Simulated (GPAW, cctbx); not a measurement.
# By hand: from a DFT structure factor to an extinction distance in AlNi

AlNi, Pm-3m (no. 221), a = 2.8870 Å, b = 2.8870 Å, c = 2.8870 Å, α = 90.00°, β = 90.00°, γ = 90.00°.

```
atom  mult.    x    y    z
 Ni1      1    0    0    0
 Al1      1  1/2  1/2  1/2
```

The cell is fixed at the measured lattice constants.

A DFT run (GPAW, PBE, 900 eV, 17×17×17 k-points, Fermi–Dirac width 0.05 eV) gives the static X-ray structure factor of 010 as 13.652 e for the conventional cell; superposed free atoms give 13.446 e. **Problem.** Find the Fourier component V of the crystal potential and the two-beam extinction distance at 80 kV in both cases.

## 1. Geometry

The cell volume is Ω = 24.06 Å³ and d(010) = 2.8870 Å, so g = 1/d = 0.3464 Å⁻¹.

## 2. The nuclei

Electrons feel nuclei as well as electrons, so the nuclear charges are summed with the same phases.

Phase sums Σ exp(2πi h·x), turned so that the total is real and positive: Ni +1.000, Al -1.000. Then F_Z = 28 × (+1.000) + 13 × (-1.000) = 15.00 e. The electron term has the same sign for this reflection.

## 3. Mott–Bethe

Poisson's equation, term by term, gives V = (e/4πε₀)(F_Z − F)/(πΩg²), with e/4πε₀ = 14.3996 V Å.

The prefactor is 14.3996 × 2.8870²/(π × 24.06) = 1.58765 V per electron. Free atoms: (15.00 − 13.446) × 1.58765 = 2.467 V. Crystal: (15.00 − 13.652) × 1.58765 = 2.140 V. F changes by +1.53 % and V by -13.3 %: the same 0.21 e is measured against F_Z − F = 1.6 e in place of F = 13.4 e.

## 4. Extinction distance

In the two-beam case ξ = 1/(λU) with U = 2γm₀eV/h², that is ξ = 150.41 V Å²/(γλV).

At 80 kV, λ = 0.04176 Å and γ = 1.1566. Free atoms: ξ = 1262 Å. Crystal: ξ = 1455 Å. The thickness fringes go as sin²(πt/ξ), so the two patterns slip by a quarter of a period when t|1/ξ₁ − 1/ξ₀| = 1/4, at t ≈ 238 nm. Thermal motion, absorption and many-beam coupling, left out here, change a real pattern.

## 5. Answer

V(010) is 2.14 V against 2.47 V, and ξ is 1455 against 1262 Å. Limits: static atoms, two beams.

What the underlying runs cost (AlNi), on shared hosts:

| program | run | level | atoms | k-mesh | cutoff | hardware | wall time |
| --- | --- | --- | --- | --- | --- | --- | --- |
| GPAW | SCF and density | PBE | 2 | 17×17×17 | 900 eV | 4 MPI ranks of Arm Neoverse V1 | 15 s |
| cctbx | structure factors | – | – | – | – | 1 thread of Arm Neoverse V1 | 0.27 s |

Each time is that of one step. Some steps read the files of earlier runs, which need not all be listed here.

[Outputs are excerpts: Python notices, other lines and further rows are left out; steps that failed or that the build refused (PBEsol, TPSS) are not shown.]

[Logs are printed without paths, hosts, clocks, repeated set-up lines and the standing remarks that a program may print on its own settings, such as how far it seeks lower states.]
